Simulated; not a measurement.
Entries from a set of simulations; values are calculated unless marked as measured.

## Zr2CO2 (MXene monolayer): band gap by G0W0 on HSE06

The cell holds 5 atoms: 1 C, 2 Zr and 2 O. Its edges and angles: a = 3.307 Å, b = 3.307 Å, c = 32.500 Å, α = 90.0°, β = 90.0°, γ = 120.0°. It derives from C1O2Zr2. Vacuum lies along c.

```xyz
5
Lattice="3.3075 0.0000 0.0000 -1.6537 2.8643 0.0000 0.0000 0.0000 32.5000" Properties=species:S:1:pos:R:3
C     0.0000    0.0000   16.2500
Zr    0.0000    1.9096   17.6482
Zr    1.6537    0.9548   14.8518
O     1.6537    0.9548   18.5666
O     0.0000    1.9096   13.9334
```

* method: G0W0 on HSE06, plane waves, PAW; PAW set soft_1 (and 1 further level or step)
* program: unnamed code
* settings of one run: cutoff 420 eV, 9×9×1 k-mesh, PAW set soft 1, empty bands 211, screening cutoff 45 eV, screening contour deformation, QP bands (v2, c2)
* cost: 2 runs, 2.6 min in all on 1 × NVIDIA H100 80GB HBM3 (shared by 6 runs) with 3 threads of AMD EPYC 7R13 (Zen 3), shared host (the runs of this entry)
* notes: In doubt: masses and optical values from hybrid runs of this build are listed as unsure (in some of the runs), which bears on the screening that GW takes from such a start. Values taken over the cell’s volume include its vacuum. The program’s warnings: metallic iterate. The structure was relaxed with PBE. Limits: coarse mesh for a sheet; no spin-orbit coupling. For the G0W0 step: the program’s warnings for this run: metallic iterate.
* HSE06 gap over mesh and listed points: 1.684 eV, from k = Γ to k = (0.500, 0.000, 0.000)
* G0W0@HSE06 gap over 8 of 12 irreducible mesh points: 2.173 eV, from k = Γ to k = (0.000, 0.444, 0.000)
* GW settings: 9×9×1 mesh, 211 empty bands, screening to 45 eV, PAW set soft_1 files
* known limits: finite bands, screening cutoff and k mesh; no spin-orbit coupling in G0W0

Over 8 of 12 irreducible mesh points the G0W0 gap is 2.173 eV, from k = Γ to k = (0.000, 0.444, 0.000). The HSE06 gap of this run on the mesh is 1.707 eV. The two states that bound the G0W0 gap lie that far apart at the start, so the correction of the gap is 2.173 − 1.707 = +0.466 eV. The valence state moves by −5.439 − (−5.854) = +0.415 eV and the conduction state by −3.266 − (−4.147) = +0.881 eV, on the run's own scale; how far single levels stand from their limit in bands is not shown.

[Paths, hosts, dates, memory and timing lines, banners, echoed tables and standing remarks are left out of the program output.]

[Logs are printed without paths, hosts, clocks, repeated set-up lines and the standing remarks that a program may print on its own settings, such as how far it seeks lower states.]

[Runs of the session that timed out or met a known fault of the program may be left out.]

[Cells called generated may have been cut or substituted from an entry of the Crystallography Open Database or the Materials Project.]

[Hosts, paths, dates, database ids (printed as entryN), source tags and the programs' standing remarks are cut or masked in the printed files.]
